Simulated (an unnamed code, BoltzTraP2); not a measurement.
**Band extrema and thermoelectric coefficients of CsNaI2 (invented, started as alpha-NaFeO2)**

Wanted: the gap, valleys, effective masses and constant-relaxation-time transport of CsNaI2 (invented, started as alpha-NaFeO2).

Method: DFT PBE, scalar-relativistic, plane waves, PAW, in the unnamed code.

Most raw output is cut from this account.

## (1) The starting structure

The structure is trigonal, space group R-3m (No. 166). Conventional cell: a = 5.013 Å, b = 5.013 Å, c = 24.560 Å, α = 90.00°, β = 90.00°, γ = 120.00°. Nearest to Na lie 6 I at 3.54 to 3.55 Å. Nearest to Cs lie 6 I at 3.54 to 3.55 Å. Nearest to I lie 3 Cs at 3.54 to 3.55 Å and 3 Na at 3.54 to 3.55 Å. Farther neighbours and most contacts between anions are not listed.

Structure file:

```cif
data_structure
_symmetry_space_group_name_H-M 'R-3m:H'
_symmetry_Int_Tables_number 166
_cell_length_a 5.0134
_cell_length_b 5.0134
_cell_length_c 24.5605
_cell_angle_alpha 90.000
_cell_angle_beta 90.000
_cell_angle_gamma 120.000
_cell_volume 534.60
loop_
_atom_site_label
_atom_site_type_symbol
_atom_site_symmetry_multiplicity
_atom_site_Wyckoff_symbol
_atom_site_fract_x
_atom_site_fract_y
_atom_site_fract_z
_atom_site_occupancy
Na1 Na 3 a 0.00000 0.00000 0.00000 1
Cs1 Cs 3 b 0.33333 0.66667 0.16667 1
I1 I 6 c 0.00000 0.00000 0.25000 1
```

## (2) A first look on a coarse mesh

A coarse mesh with broad smearing shows cheaply whether there is a gap and how far the cell is from rest. The later settings follow from it.

The input, input.yaml:

```yaml
crystal:
  lattice:
    - [2.506694, 1.44724, 8.186827]
    - [-2.506694, 1.44724, 8.186827]
    - [0.0, -2.89448, 8.186827]
  atoms:
    - { symbol: Na, position: [1.0, 0.0, 0.0] }
    - { symbol: Cs, position: [0.5, 0.5, 0.5] }
    - { symbol: I, position: [0.25, 0.25, 0.25] }
    - { symbol: I, position: [0.75, 0.75, 0.75] }
kpoints:
  mp_grid: { grid: [6, 6, 6] }
hamiltonian:
  xc: pbe
scf:
  occupations: { method: gaussian, width: 0.1 }
output:
  forces: true
  stress: true
  eigenvalues: true
```

On the command line:

```
$ dft run input.yaml --threads 2 --pin off --max-ram 5120MiB --backend cpu --events-out ev --progress --plain --runs-dir out
```

Run time: 3 s. Hardware: 2 threads of Intel Xeon Platinum 8488C (Sapphire Rapids), shared host; peak memory 0.56 GiB.

This step gave:

```yaml
free_energy: -22188.1726 eV
pressure: 1.583 GPa
energy_per_atom: -5547.0432 eV
volume_per_atom: 44.55 Å³
vbm_k: 0, 0, 0
cbm_k: 0, 0, 0
gap_on_the_ground_state_mesh: 3.656 eV
direct_gap_on_the_ground_state_mesh: 3.656 eV
```

Force by atom:

```csv
atom,x (eV/Å),y (eV/Å),z (eV/Å),size
Na1,0.000,0.000,0.000,0.000
Cs2,0.000,0.000,0.000,0.000
I3,0.000,0.000,0.934,0.934
I4,0.000,0.000,-0.934,0.934
```

The cell starts compressed (1.6 GPa), and the mesh shows a gap of 3.66 eV.

## (3) Rough relaxation

The start is far from rest, so a rough relaxation on the coarse mesh comes first.

input.yaml: that of step 2 with these lines changed.

```diff
@@ -20 +20,6 @@
   eigenvalues: true
+relax:
+  adjacent_minimum: "off"
+  f_tol: 0.05
+  max_steps: 80
+  cell: { stress_tol: 0.5 }
```

Elapsed: 14 s, on 2 threads; peak memory 0.6 GiB; 28 s of CPU time.

Step by step:

| step | energy less that of the first step (eV) | largest force component (eV/Å) | pressure (GPa) | volume (Å³) |
| --- | --- | --- | --- | --- |
| 1 | 0.0000 | 0.9343 | 1.58 | 178.20 |
| 2 | -0.2988 | 0.4168 | 0.39 | 184.61 |
| 3 | -0.3826 | 0.0320 | -0.02 | 185.92 |
| 4* | -0.3829 | 0.0314 | -0.02 | 185.92 |

Relaxation steps marked * repeat the geometry before them on a plane-wave basis chosen anew for their cell, so energy and pressure can jump there.

Forces are held to the 12 operations that the run works with; a distortion that breaks them can't arise in this run.

| conventional cell, symmetrised | before | after | change |
| --- | --- | --- | --- |
| a (Å) | 5.013 | 5.057 | +0.9 % |
| b (Å) | 5.013 | 5.057 | +0.9 % |
| c (Å) | 24.560 | 25.182 | +2.5 % |
| volume (Å³/atom) | 44.55 | 46.48 | +4.3 % |

The atoms that moved most (Å, as changes of fractional coordinates times the final cell):

```csv
atom,dx,dy,dz,length
I4,0.000,0.000,-0.376,0.376
I3,0.000,0.000,0.376,0.376
```

The relaxed structure:

```xyz
4
Lattice="2.5286 1.4599 8.3939 -2.5286 1.4599 8.3939 0.0000 -2.9198 8.3939" Properties=species:S:1:pos:R:3 pbc="T T T"
Na    2.5286    1.4599    8.3939
Cs    0.0000    0.0000   12.5908
I     0.0000    0.0000    6.6713
I     0.0000    0.0000   18.5103
```

Numbers from this step:

| Item | Value |
| --- | --- |
| free energy | -22188.5555 eV |
| pressure | -0.01804 GPa |
| energy per atom | -5547.1389 eV |
| volume per atom | 46.48 Å³ |
| gap on the ground-state mesh | 3.512 eV |
| direct gap on the ground-state mesh | 3.512 eV |

The relaxation ends with a largest force component of 0.031 eV/Å and a pressure of -0.02 GPa.

## (4) Relaxation

Gaps and masses hang on the geometry, which is therefore relaxed at this level first.

The input, input.yaml:

```yaml
crystal:
  lattice:
    - [2.5286296186, 1.459904991, 8.3938787703]
    - [-2.5286296186, 1.459904991, 8.3938787703]
    - [0.0, -2.919809982, 8.3938787703]
  atoms:
    - { symbol: Na, position: [1.0, 0.0, 0.0] }
    - { symbol: Cs, position: [0.5, 0.5, 0.5] }
    - { symbol: I, position: [0.2649277532, 0.2649277532, 0.2649277532] }
    - { symbol: I, position: [0.7350722468, 0.7350722468, 0.7350722468] }
kpoints:
  mp_grid: { grid: [6, 6, 6] }
hamiltonian:
  xc: pbe
scf:
  occupations: { method: gaussian, width: 0.02 }
output:
  forces: true
  stress: true
  eigenvalues: true
relax:
  adjacent_minimum: "off"
  f_tol: 0.005
  max_steps: 80
  cell: { stress_tol: 0.05 }
```

The job ended after 18 s (2 threads; peak memory 0.62 GiB).

Step by step:

| step | energy less that of the first step (eV) | largest force component (eV/Å) | pressure (GPa) | volume (Å³) |
| --- | --- | --- | --- | --- |
| 1 | 0.0000 | 0.0314 | -0.02 | 185.92 |
| 2 | -0.0010 | 0.0143 | -0.02 | 185.77 |
| 3 | -0.0021 | 0.0101 | -0.02 | 185.26 |
| 4 | -0.0022 | 0.0043 | 0.01 | 184.83 |
| 5* | -0.0021 | 0.0043 | 0.01 | 184.83 |

Relaxation steps marked * repeat the geometry before them on a plane-wave basis chosen anew for their cell, so energy and pressure can jump there.

The run keeps the 12 symmetry operations that it works with, so distortions that break them were not tested.

```csv
"conventional cell, symmetrised",before,after,change
a (Å),5.057,5.012,-0.9 %
b (Å),5.057,5.012,-0.9 %
c (Å),25.182,25.491,+1.2 %
volume (Å³/atom),46.48,46.21,-0.6 %
```

The atoms that moved most (Å, as changes of fractional coordinates times the final cell):

| atom | dx | dy | dz | length |
| --- | --- | --- | --- | --- |
| I3 | 0.000 | 0.000 | 0.011 | 0.011 |
| I4 | 0.000 | 0.000 | -0.011 | 0.011 |

Final coordinates:

```xyz
4
Lattice="2.5059 1.4468 8.4969 -2.5059 1.4468 8.4969 0.0000 -2.8935 8.4969" Properties=species:S:1:pos:R:3 pbc="T T T"
Na    2.5059    1.4468    8.4969
Cs    0.0000    0.0000   12.7453
I     0.0000    0.0000    6.7638
I     0.0000    0.0000   18.7269
```

Numbers from this step:

- free energy: -22188.5576 eV
- pressure: 0.01073 GPa
- energy per atom: -5547.1394 eV
- volume per atom: 46.21 Å³
- gap on the ground-state mesh: 3.532 eV
- direct gap on the ground-state mesh: 3.532 eV

The relaxation ends with a largest force component of 0.0043 eV/Å and a pressure of 0.01 GPa.

## (5) Tight relaxation

The runs that follow take small differences, which need a base closer to rest than an ordinary relaxation gives.

The input, input.yaml:

```yaml
crystal:
  lattice:
    - [2.505880106, 1.4467705538, 8.4968958577]
    - [-2.505880106, 1.4467705538, 8.4968958577]
    - [0.0, -2.8935411075, 8.4968958577]
  atoms:
    - { symbol: Na, position: [1.0, 0.0, 0.0] }
    - { symbol: Cs, position: [0.5, 0.5, 0.5] }
    - { symbol: I, position: [0.2653433876, 0.2653433876, 0.2653433876] }
    - { symbol: I, position: [0.7346566124, 0.7346566124, 0.7346566124] }
kpoints:
  mp_grid: { grid: [6, 6, 6] }
hamiltonian:
  xc: pbe
scf:
  occupations: { method: fixed }
output:
  forces: true
  stress: true
  eigenvalues: true
relax:
  adjacent_minimum: "off"
  f_tol: 0.001
  max_steps: 60
  cell: { stress_tol: 0.01 }
```

It took 14 s on 2 threads; peak memory 0.62 GiB; 28 s of CPU time.

Little changed from the start: no atom moved by 0.005 Å and no cell edge by 0.1 %.

This step gave:

| Property | Result |
| --- | --- |
| free energy | -22188.5577 eV |
| pressure | 0.001020 GPa |
| volume per atom | 46.24 Å³ |
| gap on the ground-state mesh | 3.529 eV |
| direct gap on the ground-state mesh | 3.529 eV |

## (6) Bands over the whole zone

A mesh of 18×18×18 points at fixed density shows where the extrema lie and feeds the interpolation.

The input, input.yaml:

```yaml
crystal:
  lattice:
    - [2.506161879, 1.4469332355, 8.5006897787]
    - [-2.506161879, 1.4469332355, 8.5006897787]
    - [0.0, -2.893866471, 8.5006897787]
  atoms:
    - { symbol: Na, position: [1.0, 0.0, 0.0] }
    - { symbol: Cs, position: [0.5, 0.5, 0.5] }
    - { symbol: I, position: [0.2654169612, 0.2654169612, 0.2654169612] }
    - { symbol: I, position: [0.7345830388, 0.7345830388, 0.7345830388] }
kpoints:
  mp_grid: { grid: [6, 6, 6] }
  band_path:
    path:
      - [[0.0, 0.0, 0.0], [0.5, 0.5, 0.5], [0.81401821, 0.18598179, 0.5]]
      - [[0.5, -0.18598179, 0.18598179], [0.5, 0.0, 0.0], [0.0, 0.0, 0.0], [0.34299089, -0.34299089, 0.0]]
      - [[0.65700911, 0.0, 0.34299089], [0.5, 0.0, 0.5], [0.0, 0.0, 0.0]]
    npoints: 8
hamiltonian:
  xc: pbe
scf:
  occupations: { method: gaussian, width: 0.01 }
  n_extra_bands: 10
output:
  eigenvalues: true
  boltztrap: { nscf_kmesh: [18, 18, 18] }
checkpoint:
  read: start.run
  write: ck
  compress: false
  write_wavefunctions: false
  write_every: 100000
```

It took 44 s on 2 threads; peak memory 1.8 GiB; 88 s of CPU time.

Electronic bands along the path, in eV, zero at the Fermi level of the run; v1 is the highest filled band, c1 the lowest empty one:

```csv
point,v4,v3,v2,v1,c1,c2,c3,c4
Γ,-2.13,-1.83,-1.83,-1.76,1.76,3.50,3.53,4.25
halfway,-2.09,-1.99,-1.88,-1.88,2.13,3.25,3.50,4.34
T,-2.02,-2.02,-1.95,-1.95,2.86,2.97,3.12,4.43
halfway,-2.35,-2.10,-1.98,-1.90,3.20,3.38,3.54,4.06
H2,-2.73,-2.45,-2.04,-1.99,3.64,3.88,4.12,4.96
jump to H0,-2.73,-2.45,-2.04,-1.99,3.64,3.88,4.12,4.96
halfway,-2.52,-2.32,-2.16,-1.98,3.39,3.87,4.33,4.47
L,-2.42,-2.40,-1.96,-1.94,2.94,3.72,4.06,4.89
halfway,-2.38,-2.27,-1.93,-1.89,2.84,3.31,4.08,4.58
Γ,-2.13,-1.83,-1.83,-1.76,1.76,3.50,3.53,4.25
halfway,-2.51,-2.22,-2.03,-2.00,3.17,3.52,3.96,4.28
S0,-2.71,-2.44,-2.09,-1.98,3.67,3.94,4.09,4.81
jump to S2,-2.71,-2.44,-2.09,-1.98,3.67,3.94,4.09,4.81
halfway,-2.55,-2.33,-2.08,-1.96,2.98,3.67,3.93,5.07
F,-2.28,-2.17,-2.11,-2.08,2.67,3.30,3.80,5.55
halfway,-2.24,-2.23,-1.98,-1.93,2.92,3.31,3.96,4.42
Γ,-2.13,-1.83,-1.83,-1.76,1.76,3.50,3.53,4.25
```

On this path the gap is direct, 3.53 eV, with the valence top at Γ and the conduction bottom at Γ.

## (7) Search between mesh points

An extremum need not lie on a mesh point. Small steps around each candidate give slope and curvature, and a Newton step moves towards the true extremum.

input.yaml, the sections that differ from step 6:

```yaml
kpoints:
  mp_grid: { grid: [6, 6, 6] }
output:
  eigenvalues: true
  eigenstates:
    kpoints:
      - [0.222222222, 0.333333333, -0.444444444]
      - [0.238490396, 0.31706516, -0.444444444]
      - [0.231614657, 0.342725768, -0.463229313]
      - [0.277402495, 0.388513606, -0.389264172]
      - [0.240367012, 0.328471452, -0.457727352]
      - [0.227084104, 0.315188544, -0.431161536]
      - [0.272743903, 0.360848343, -0.4054261]
      - [0.194707213, 0.282811653, -0.483462789]
      - [0.267882021, 0.378993132, -0.418709008]
      - [0.189845331, 0.300956442, -0.496745697]
      - [0.205954049, 0.349601507, -0.444444444]
      - [0.212829788, 0.323940899, -0.425659576]
      - [0.16704195, 0.278153061, -0.499624717]
      - [0.204077432, 0.338195215, -0.431161536]
      - [0.21736034, 0.351478123, -0.457727352]
      - [0.171700542, 0.305818324, -0.483462789]
      - [0.249737231, 0.383855014, -0.4054261]
      - [0.176562423, 0.287673534, -0.470179881]
      - [0.254599113, 0.365710224, -0.392143192]
# crystal, hamiltonian, scf, checkpoint: as in step 6
```

The job ended after 4.2 s (2 threads; peak memory 0.58 GiB).

## (8) Search between mesh points

input.yaml, the sections that differ from step 7:

```yaml
output:
  eigenvalues: true
  eigenstates:
    kpoints:
      - [0.221911353, 0.330841833, -0.431865501]
      - [0.227334078, 0.325419109, -0.431865501]
      - [0.225042165, 0.333972645, -0.438127124]
      - [0.240304777, 0.349235257, -0.413472077]
      - [0.227959616, 0.329221206, -0.436293137]
      - [0.22353198, 0.32479357, -0.427437865]
      - [0.238751913, 0.340013503, -0.418859386]
      - [0.212739683, 0.314001273, -0.444871616]
      - [0.237131286, 0.346061766, -0.423287022]
      - [0.211119056, 0.320049536, -0.449299252]
      - [0.216488629, 0.336264558, -0.431865501]
      - [0.218780542, 0.327711022, -0.425603878]
      - [0.203517929, 0.312448409, -0.450258926]
      - [0.21586309, 0.33246246, -0.427437865]
      - [0.220290726, 0.336890096, -0.436293137]
      - [0.205070793, 0.321670163, -0.444871616]
      - [0.231083023, 0.347682393, -0.418859386]
      - [0.20669142, 0.3156219, -0.44044398]
      - [0.23270365, 0.34163413, -0.41443175]
# crystal, kpoints, hamiltonian, scf, checkpoint: as in step 7
```

Wall time 4.3 s (2 threads); peak memory 0.57 GiB; 8.2 s of CPU time.

## (9) Curvature at the band edges

The curvature is taken from levels at small steps around each extremum, in 13 directions and at two step lengths.

input.yaml, the sections that differ from step 8:

```yaml
output:
  eigenvalues: true
  eigenstates:
    kpoints:
      - [0.0, 0.0, 0.0]
      - [0.003190944, -0.003190944, 0.0]
      - [0.001842293, 0.001842293, -0.003684585]
      - [0.010823414, 0.010823414, 0.010823414]
      - [0.003559036, -0.000953641, -0.002605395]
      - [0.000953641, -0.003559036, 0.002605395]
      - [0.009909648, 0.005396971, 0.00765331]
      - [-0.005396971, -0.009909648, -0.00765331]
      [... 204 more points cut here ...]
# crystal, kpoints, hamiltonian, scf, checkpoint: as in step 8
```

Run time: 19 s. Hardware: 2 threads; peak memory 0.93 GiB; 37 s of CPU time.

Numbers from this step:

```
gap                             : 3.529 eV
least direct gap at the extrema : 3.529 eV
```

Principal masses from central differences at 0.008 and 0.03 1/Å; none where several bands meet, where no mass tensor could be fitted or where the gap at the point is too small for a parabola. Band extrema:

```
      band             point      k1      k2       k3  valleys in the zone  degeneracy  E - E_VBM (eV)  direct gap there (eV)  m1 (m_e)  m2 (m_e)  m3 (m_e)  DOS mass of one valley (m_e)  conductivity mass (m_e)  non-parabolicity (1/eV)
conduction                 Γ       0       0        0                    1           1           3.529                  3.529     0.317     0.319     0.319                         0.318                    0.318                        -
conduction                 F       0    -0.5     -0.5                    3           1           4.436                  4.749     0.443     0.556      1.71                         0.749                    0.646                        -
   valence                 Γ       0       0        0                    1           1               0                  3.529     0.507      2.03      2.03                          1.28                     1.01                        -
   valence  (0.23,0.34,0.58)  0.2265  0.3409  -0.4172                   12           1         -0.1166                  4.966     0.961       2.5      11.8                          3.05                     1.97                        -
```

Cartesian directions of the cell. Directional masses, by row:

| band | point | branch from the edge | offset from the edge (eV) | m along 100 (m_e) | m along 010 (m_e) | m along 001 (m_e) | m along 110 (m_e) | m along 101 (m_e) | m along 011 (m_e) | m along 111 (m_e) |
| --- | --- | --- | --- | --- | --- | --- | --- | --- | --- | --- |
| conduction | Γ | 1 | 0 | 0.319 | 0.319 | 0.317 | 0.319 | 0.318 | 0.318 | 0.318 |
| conduction | F | 1 | 0 | 0.703 | 0.505 | 0.808 | 0.821 | 1.23 | 0.764 | 1.48 |
| valence | Γ | 1 | 0 | 1.96 | 1.96 | 0.495 | 1.96 | 0.822 | 0.819 | 1.03 |
| valence | Γ | 2 | 0.0686 | 7.36 | 7.55 | 2.81 | 7.46 | 4.1 | 4.83 | 4.31 |
| valence | Γ | 3 | 0.0686 | 0.531 | 0.531 | 2.81 | 0.531 | 0.864 | 0.84 | 0.723 |
| valence | (0.23,0.34,0.58) | 1 | 0 | 1.82 | 3.52 | 1.44 | 2.84 | 0.977 | 1.53 | 1.19 |

The refined gap is 3.529 eV, within a few meV of the value on the ground-state mesh. Spin–orbit coupling is left out, and with these heavy atoms it can move the edges and change the masses.

[end of part 1 of 2]

[Launcher and loader lines and one remark on files are left out of these logs.]

[Logs are printed without paths, hosts, clocks, repeated set-up lines and the standing remarks that a program may print on its own settings, such as how far it seeks lower states.]

[Hosts, paths, dates, database ids (printed as entryN), source tags and the programs' standing remarks are cut or masked in the printed files.]
